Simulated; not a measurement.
# What other settings do to the phonons of Li6PN (built on the sites of a database entry of Li3P)

Aim: a phonon run on Li6PN (built on the sites of a database entry of Li3P) at the usual settings, then tests of other inputs against it.

Method: DFT PBE+D4, scalar-relativistic, plane waves, PAW.

The structure was built from a prototype and need not be the compound's stable phase.

## (1) Starting point

It takes space group P-6m2 (No. 187, hexagonal). The conventional cell has a = 3.925 Å, b = 3.925 Å, c = 6.887 Å, α = 90.00°, β = 90.00°, γ = 120.00°. Nearest to Li lie 3 N at 2.27 Å. Nearest to Li lie 3 P at 2.27 Å. Li has 1 N at 2.10 Å and 6 Li at 2.49 to 2.64 Å and 3 P at 2.64 Å nearest. Li has 7 Li at 2.15 to 2.51 Å and 1 P at 2.37 Å and 3 N at 2.51 Å nearest. Nearest to N lie 11 Li at 2.10 to 2.51 Å. Nearest to P lie 11 Li at 2.27 to 2.64 Å. Farther neighbours and most contacts between anions are not listed.

## (2) Linear response at the zone centre

The cell comes from relaxations at this level that are not shown. The zone centre comes first: it holds the modes that light can see, as far as symmetry allows. The response to a homogeneous field gives the Born charges and the dielectric tensor, and its change with displacement the Raman tensors.

Input file input.yaml:

```yaml
crystal:
  lattice:
    - [3.9248321692, 0.0, 0.0]
    - [-1.9624160846, 3.3990043641, 0.0]
    - [0.0, 0.0, 6.8870849042]
  atoms:
    - { symbol: Li, position: [0.0, 0.0, 0.25] }
    - { symbol: Li, position: [0.0, 0.0, 0.75] }
    - { symbol: Li, position: [0.3333333333, 0.6666666667, 0.554438051] }
    - { symbol: Li, position: [0.6666666667, 0.3333333333, 0.0938906504] }
    - { symbol: Li, position: [0.3333333333, 0.6666666667, 0.945561949] }
    - { symbol: Li, position: [0.6666666667, 0.3333333333, 0.4061093496] }
    - { symbol: "N", position: [0.3333333333, 0.6666666667, 0.25] }
    - { symbol: P, position: [0.6666666667, 0.3333333333, 0.75] }
kpoints:
  mp_grid: { grid: [9, 9, 6] }
hamiltonian:
  xc: pbe
  dispersion: d4
scf:
  occupations: { method: fixed }
output:
  eigenvalues: true
phonons:
  method: dfpt
  dielectric: true
  rigid_motions: translations
  raman: true
```

The run is started by

```bash
$ dft run input.yaml --threads 8 --pin off --max-ram 14336MiB --backend cpu --events-out ev --progress --plain --runs-dir out
```

Numbers of over 12 decimals in the logs are rounded to 6 here.

The program printed:

```text
Engine: dft, aarch64-unknown-linux-gnu
Pseudopotentials: kind: paw
Pseudopotential: Li, paw, valence charge 3, recommended cutoff 420 eV (normal), Li.paw
Pseudopotential: N, paw, valence charge 5, recommended cutoff 420 eV (normal), N.paw
Pseudopotential: P, paw, valence charge 5, recommended cutoff 420 eV (normal), P.paw
Functional definition: PBE
  parameter kappa = 0.804
  parameter beta = 0.066725
  exchange = pbe_x(kappa = kappa, mu = beta*pi^2/3)
  correlation = pbe_c(beta = beta)
Crystal: 8 atoms, lattice volume = 91.877 Å³
Basis set: ecut = 420 eV, 1823 PW (Γ), exchange–correlation on 54×54×96 points (8 copies of the dense FFT grid, shifted against one another)
Bands: 22, of which v1, the nominal top of the filled ones, is band 14 counted from 1 (13 counted from 0)
Symmetry: 12 space group operations
k-points: 140 of 486 (irreducible under 2 space group operations, time reversal used)
Non-local potential: Li, projectors of the file, l = 0: 3, l = 1: 2, l = 2: 1
Non-local potential: N, projectors of the file, l = 0: 2, l = 1: 2, l = 2: 1
Non-local potential: P, projectors of the file, l = 0: 2, l = 1: 2, l = 2: 2
PAW form: soft (Blöchl's): semilocal exchange-correlation on the pseudo side does not see the compensation charge
PAW one-centre angular grid: Li, 110 points (default); XC on 64 Gauss nodes
PAW one-centre angular grid: N, 110 points (default); XC on 64 Gauss nodes
PAW one-centre angular grid: P, 110 points (default); XC on 64 Gauss nodes
Initial density: superposition of atomic densities (neutral atoms: chi_scale 0, normalization atom), corrected by the library's trained network
Initial wavefunctions: pseudopotential atomic-orbital guess
Functional: x = pbe(κ = 0.804, μ = 0.219515), c = pbe(β = 0.066725)
SCF iter   1: F=—  HF=-2372.035308 eV  |F-HF|=—  |Δ(HF+E_count)|=         —  Δρ=2.18e-3  dr2=5.36e-3  ethr=1.77e-3  ⟨swp⟩=5.0  Hψ=13097  notcnv=0  defer=775
preconditioner: auto → Resta (q_TF=auto, 2.238 Å⁻¹)  ε∞=3.8  [insulator: Δε(μ)=0.480 eV  Ē_g=9.248 eV  n_scr=22 (ndim 8)  ℏωp=15.5 eV  f_vac=0.000  ε∞_Penn≈3.8]
SCF iter   2: F=—  HF=-2372.034129 eV  |F-HF|=—  |Δ(HF+E_count)|=   1.18e-3  Δρ=1.52e-3  dr2=1.90e-3  ethr=1.92e-5  ⟨swp⟩=2.2  Hψ=4903  notcnv=0  defer=839
SCF iter   3: F=—  HF=-2372.033890 eV  |F-HF|=—  |Δ(HF+E_count)|=   2.40e-4  Δρ=6.02e-4  dr2=2.55e-4  ethr=6.80e-6  ⟨swp⟩=2.0  Hψ=3655  notcnv=0  defer=825
SCF iter   4: F=—  HF=-2372.033935 eV  |F-HF|=—  |Δ(HF+E_count)|=   4.57e-5  Δρ=1.17e-4  dr2=1.77e-5  ethr=9.11e-7  ⟨swp⟩=2.0  Hψ=3780  notcnv=0  defer=823
SCF iter   5: F=—  HF=-2372.033936 eV  |F-HF|=—  |Δ(HF+E_count)|=   6.75e-7  Δρ=1.93e-5  dr2=3.53e-7  ethr=6.32e-8  ⟨swp⟩=2.0  Hψ=3457  notcnv=0  defer=787
SCF iter   6: F=—  HF=-2372.033936 eV  |F-HF|=—  |Δ(HF+E_count)|=   3.80e-7  Δρ=3.35e-6  dr2=1.39e-8  ethr=1.26e-9  ⟨swp⟩=2.0  Hψ=3881  notcnv=0  defer=790
SCF iter   7: F=—  HF=-2372.033936 eV  |F-HF|=—  |Δ(HF+E_count)|=   1.02e-9  Δρ=8.68e-7  dr2=8.60e-10  ethr=4.96e-11  ⟨swp⟩=2.0  Hψ=3604  notcnv=0  defer=789
SCF iter   8: F=-2372.033936 eV  HF=-2372.033936 eV  |F-HF|=1.82e-12  |Δ(HF+E_count)|=  6.55e-11  Δρ=8.84e-8  dr2=1.18e-11  ethr=1.00e-12  ⟨swp⟩=13.4  Hψ=23025  notcnv=0
SCF 1 converged in 8 iterations: F = -2372.033936 eV  dr2 = 1.18e-11
  greatest PAW one-centre occupation: 1.000 electrons in one spin orbital (limit 2), on the Li atom at site 1 (counted from 0), in its partial waves of l = 0
NSCF: frozen V_eff on 4 k-points
DFPT response loops at Γ: preconditioner auto → Resta (q_TF=auto, 2.238 Å⁻¹)  ε∞=11.1 (no band partly filled); β = 1.00, the filter's whole step (`scf.mixing.beta` (0.50) is not read by the response loops at its default; to damp them type it under 1.00, their step now; it binds the ground state too); Broyden in place of MSR1
── the response to a field inside a basis, on 10×10×6 k-points: an SCF that follows is theirs, and a resumed run solves both again ──
Bands: 15, of which v1, the nominal top of the filled ones, is band 14 counted from 1 (13 counted from 0)
k-points: 90
Initial density: handed on by an earlier stage of this run
Initial wavefunctions: pseudopotential atomic-orbital guess (no wavefunctions were taken with the density)
Eigensolver: Dense (90 Hₖ)
SCF iter   1: F=—  HF=-2372.031617 eV  |F-HF|=—  |Δ(HF+E_count)|=         —  Δρ=1.29e-4  dr2=3.72e-6  ethr=1.00e-1
preconditioner: auto → Resta (q_TF=auto, 2.238 Å⁻¹)  ε∞=7.5  [insulator: Δε(μ)=0.573 eV  Ē_g=6.082 eV  n_scr=22 (ndim 8)  ℏωp=15.5 eV  f_vac=0.000  ε∞_Penn≈7.5]
SCF iter   2: F=—  HF=-2372.031620 eV  |F-HF|=—  |Δ(HF+E_count)|=   3.25e-6  Δρ=6.07e-5  dr2=1.47e-6  ethr=1.33e-8
SCF iter   3: F=—  HF=-2372.031621 eV  |F-HF|=—  |Δ(HF+E_count)|=   1.00e-6  Δρ=3.22e-5  dr2=1.92e-7  ethr=5.24e-9
SCF iter   4: F=—  HF=-2372.031621 eV  |F-HF|=—  |Δ(HF+E_count)|=   3.88e-7  Δρ=1.97e-6  dr2=2.24e-9  ethr=6.85e-10
SCF iter   5: F=—  HF=-2372.031621 eV  |F-HF|=—  |Δ(HF+E_count)|=   3.82e-9  Δρ=3.60e-7  dr2=1.26e-10  ethr=8.01e-12
SCF iter   6: F=-2372.031621 eV  HF=-2372.031621 eV  |F-HF|=1.36e-12  |Δ(HF+E_count)|=  1.02e-10  Δρ=7.18e-8  dr2=7.67e-12  ethr=1.00e-12
SCF 1 converged in 6 iterations: F = -2372.031621 eV  dr2 = 7.67e-12
DFPT response loops at Γ: preconditioner auto → Resta (q_TF=auto, 2.238 Å⁻¹)  ε∞=10.2 (no band partly filled); β = 1.00, the filter's whole step (`scf.mixing.beta` (0.50) is not read by the response loops at its default; to damp them type it under 1.00, their step now; it binds the ground state too); Broyden in place of MSR1
DFPT response loops at Γ: mixed as the last ones told, above
SCF converged after 8 iterations
Free energy (F): -2372.033936 eV
Harris-Foulkes:  -2372.033936 eV  (|F-HF|=1.82e-12)
Internal energy: -2372.033936 eV  (E = F + TS)
E sigma→0 (E₀):  -2372.033936 eV
Fermi energy:    4.063417 eV
--- Per-component energies (eV) ---
  E_band       = -495.515825
  E_kinetic    = 334.267347
  E_local      = -957.462361  (includes V_loc(G=0)·N_el)
  E_nonlocal   = -118.948438
  E_hartree    = 286.281671
  E_xc         = -189.016920
  E_vxc        = -224.129480  (∫ρ·V_xc dr)
  E_paw        = -822.140061  (= ΣΔE_a)
  E_vpaw       = -101.806346  (= ΣTr[D̂ρ^β])
  E_aug_tail   = 0.000170  (compensation charges beyond the density's cutoff)
  E_ewald      = -904.338575
  E_disp       = -0.676769  (pairwise vdW)
  E_smearing   = -0.000000  (= −TS)
  E_closure    = -0.000000  (closes the sum)
  Σ components = -2372.033936   (vs F -2372.033936, Δ=0.00e0)
--- Band table (eV; the first three rows and the last of 140) ---
[...]
0.000000     6.613624     0.000000
        0.000000     0.000000     6.968004
  ε⁰ (static dielectric tensor: ions relaxed, cell fixed):
       99.531348    -0.000000     0.000000
       -0.000000    99.531348     0.000000
        0.000000     0.000000    12.830697
  ε⁰ − ε∞ (ionic part):
       92.917724    -0.000000     0.000000
       -0.000000    92.917724     0.000000
        0.000000     0.000000     5.862693
  softest optical mode at Γ: 66.53 cm⁻¹; the repairs (sum rule, projections) moved no ω² at Γ by more than (2.73 cm⁻¹)²
  Born effective charges Z* (e; rows j = field, columns β = displacement):
    site 0:
         1.04328    0.00000    0.00000
        -0.00000    1.04328   -0.00000
        -0.00000   -0.00000    0.87582
    site 1:
         0.81513    0.00000    0.00000
         0.00000    0.81513   -0.00000
        -0.00000   -0.00000    0.43315
    site 2:
         0.78330    0.00000   -0.00000
         0.00000    0.78330   -0.00000
         0.00000    0.00000    0.99072
    site 3:
         0.76339    0.00000    0.00000
        -0.00000    0.76339   -0.00000
        -0.00000   -0.00000    0.95285
    site 4:
         0.78330    0.00000    0.00000
         0.00000    0.78330    0.00000
         0.00000    0.00000    0.99072
    site 5:
         0.76339    0.00000   -0.00000
        -0.00000    0.76339    0.00000
        -0.00000   -0.00000    0.95285
    site 6:
        -2.61746   -0.00000    0.00000
         0.00000   -2.61746   -0.00000
        -0.00000   -0.00000   -2.79147
    site 7:
        -2.33433    0.00000    0.00000
        -0.00000   -2.33433   -0.00000
        -0.00000   -0.00000   -2.40464
  Z* charge neutrality: 1.809e-3 e pre-enforcement
  solved inside a basis spanned on kpoints, on 10×10×6 k-points transformed towards the longest dipole: ε∞ is read to err by 2.1e-2, Z* by 1.2e-2 e (field_mesh: kpoints solves on kpoints); Z* is corrected for what the basis lacks
  Raman tensors (in the event stream and the table raman_tensors.tsv): an entry may err by 5.4e-1 Å², one of the second-order susceptibility by 1.5e0 pm/V (basis, points and sum rule); their sum over the sites missed zero by 7.919e-5 Å² ahead of its enforcement
  optical modes at Γ without the LO–TO term, one row a degenerate level:
      ω (cm⁻¹)  modes    IR ((D/Å)²/amu)  static Raman (Å⁴/amu)  depolarisation
         66.53      2            34.0709                 0.3722           0.750
        168.54      2             0.0000               116.2135           0.750
        181.54      2             7.6531                 3.7193           0.750
        234.61      1             3.9512                 0.0000               —
        253.76      1             0.0005                 0.0000               —
        363.34      1             1.5167                 0.0000               —
        389.63      2             2.7475                13.5601           0.750
        401.06      1            26.0631                 0.0000               —
        404.65      2             0.0000               611.2221           0.750
        431.37      1             1.3458                 0.0000               —
        441.49      1             0.0000                80.1925           0.060
        441.87      2             8.1364               209.0094           0.750
        600.72      2             5.6404                94.7896           0.750
        611.30      1             0.0000               584.4309           0.033
  optical modes at Γ + LO–TO along q̂ = [1.0000, 0.0000, 0.0000]:
      ω (cm⁻¹)  modes    IR ((D/Å)²/amu)  static Raman (Å⁴/amu)  depolarisation
         66.53      1            17.0354                 0.1861           0.750
        158.70      1             0.7868                 6.3849           0.750
        168.54      2             0.0000               116.2135           0.750
        181.54      1             3.8265                 1.8597           0.750
        234.61      1             3.9512                 0.0000               —
        253.76      1             0.0005                 0.0000               —
        269.78      1            12.3292                20.6240           0.750
        363.34      1             1.5167                 0.0000               —
        389.63      1             1.3738                 6.7800           0.750
        396.29      1             1.5005                35.0361           0.750
        401.06      1            26.0631                 0.0000               —
        404.65      2             0.0000               611.2221           0.750
        431.37      1             1.3458                 0.0000               —
        441.49      1             0.0000                80.1925           0.060
        441.87      1             4.0682               104.5047           0.750
        466.35      1             8.8501                45.7501           0.750
        600.72      1             2.8202                47.3948           0.750
        611.30      1             0.0000               584.4309           0.033
        612.40      1             5.6574                74.1504           0.750
  optical modes at Γ + LO–TO along q̂ = [0.0000, 1.0000, 0.0000]:
      ω (cm⁻¹)  modes    IR ((D/Å)²/amu)  static Raman (Å⁴/amu)  depolarisation
         66.53      1            17.0354                 0.1861           0.750
        158.70      1             0.7868                 6.3849           0.750
        168.54      2             0.0000               116.2135           0.750
        181.54      1             3.8265                 1.8597           0.750
        234.61      1             3.9512                 0.0000               —
        253.76      1             0.0005                 0.0000               —
        269.78      1            12.3292                20.6240           0.750
        363.34      1             1.5167                 0.0000               —
        389.63      1             1.3738                 6.7800           0.750
        396.29      1             1.5005                35.0361           0.750
        401.06      1            26.0631                 0.0000               —
        404.65      2             0.0000               611.2221           0.750
        431.37      1             1.3458                 0.0000               —
        441.49      1             0.0000                80.1925           0.060
        441.87      1             4.0682               104.5047           0.750
        466.35      1             8.8501                45.7501           0.750
        600.72      1             2.8202                47.3948           0.750
        611.30      1             0.0000               584.4309           0.033
        612.40      1             5.6574                74.1504           0.750
  optical modes at Γ + LO–TO along q̂ = [0.0000, 0.0000, 1.0000]:
      ω (cm⁻¹)  modes    IR ((D/Å)²/amu)  static Raman (Å⁴/amu)  depolarisation
         66.53      2            34.0709                 0.3722           0.750
        168.54      2             0.0000               116.2135           0.750
        181.54      2             7.6531                 3.7193           0.750
        248.35      1             0.9701                 0.0000               —
        253.76      1             0.0014                 0.0000               —
        365.04      1             0.0887                 0.0000               —
        389.63      2             2.7475                13.5601           0.750
        404.65      2             0.0000               611.2221           0.750
        429.56      1             0.1508                 0.0000               —
        441.49      1             0.0000                80.1925           0.060
        441.87      2             8.1364               209.0094           0.750
        513.87      1            31.6665                 0.0000               —
        600.72      2             5.6404                94.7896           0.750
        611.30      1             0.0000               584.4309           0.033
```

The job ended after 2.2 min (8 threads of Arm Neoverse V2, shared host; peak memory 2.3 GiB; 17 min of CPU time).

In the SCF lines HF is the Harris–Foulkes energy and dr2 the Hartree energy of the density residual, in eV; the loop may stop once dr2 is under the threshold and the program's other checks hold. Hψ counts applications of the Hamiltonian.

Numbers from this step:

* gap on the k-mesh: 0.4897 eV
* volume per atom: 11.48 Å³
* sum-rule residual before enforcement: 1.49e-4 eV/Å²
* miss of the charge sum rule: 0.001809 e
* estimated error of the dielectric tensor: 0.02149
* estimated error of the Born charges: 0.01214 e
* point group: -6m2
* highest optical mode at the zone centre (no LO-TO term): 611.3 cm⁻¹
* lowest optical zone-centre mode: 66.53 cm⁻¹
* mean high-frequency dielectric constant: 6.732
* largest Born charge (third of the trace): -2.675 e
* mean static dielectric constant: 70.63
* top of the zone-centre spectrum with the field: 612.4 cm⁻¹

Without the LO-TO term. Patterns of degenerate modes are one choice out of their space. Modes at Γ, with each element's share of the kinetic energy:

```
mode  frequency (cm⁻¹)  symmetry  Li %  N %  P %
   1               0.0  acoustic    48   16   36
   2               0.0  acoustic    48   16   36
   3               0.0  acoustic    48   16   36
   4              66.5        E'    26   73    1
   5              66.5        E'    26   73    1
   6             168.5       E''   100    0    0
   7             168.5       E''   100    0    0
   8             181.5        E'    50    8   42
   9             181.5        E'    50    8   42
  10             234.6      A2''    79    0   21
  11             253.8      A2''    68   17   14
  12             363.3      A2''    97    0    3
  13             389.6        E'    94    0    6
  14             389.6        E'    94    0    6
  15             401.1      A2''    41   59    0
  16             404.6       E''   100    0    0
  17             404.6       E''   100    0    0
  18             431.4      A2''    67    8   25
  19             441.5       A1'   100    0    0
  20             441.9        E'    94    3    2
  21             441.9        E'    94    3    2
  22             600.7        E'    87    0   12
  23             600.7        E'    87    0   12
  24             611.3       A1'   100    0    0
```

Displacements in mode 5 (66.5 cm⁻¹), the largest set to 1:
```
Li1 -0.17 -0.37  0.00
Li2 -0.05 -0.10  0.00
Li3 -0.02 -0.04  0.00
Li4 -0.25 -0.54  0.00
Li5 -0.02 -0.04  0.00
Li6 -0.25 -0.54  0.00
N7   0.47  1.00  0.00
P8  -0.04 -0.09  0.00
```

Displacements in mode 21 (441.9 cm⁻¹), the largest set to 1:
```
Li1  1.00 -0.16  0.00
Li2  0.20 -0.03  0.00
Li3  1.00 -0.16  0.00
Li4 -0.93  0.15  0.00
Li5  1.00 -0.16  0.00
Li6 -0.93  0.15  0.00
N7  -0.29  0.05  0.00
P8  -0.17  0.03  0.00
```

Before it was imposed, the acoustic sum rule was missed by 1.5e-4 eV/Å² and the charge sum rule by 0.0018 e. Small misses are needed for a sound result but don't prove that mesh and cutoff are converged. The lowest optical mode is real, 66.5 cm⁻¹.

(Part 1 of 2 ends here.)

[Logs are printed without paths, hosts, clocks, repeated set-up lines and the standing remarks that a program may print on its own settings, such as how far it seeks lower states.]

[Hosts, paths, dates, database ids (printed as entryN), source tags and the programs' standing remarks are cut or masked in the printed files.]
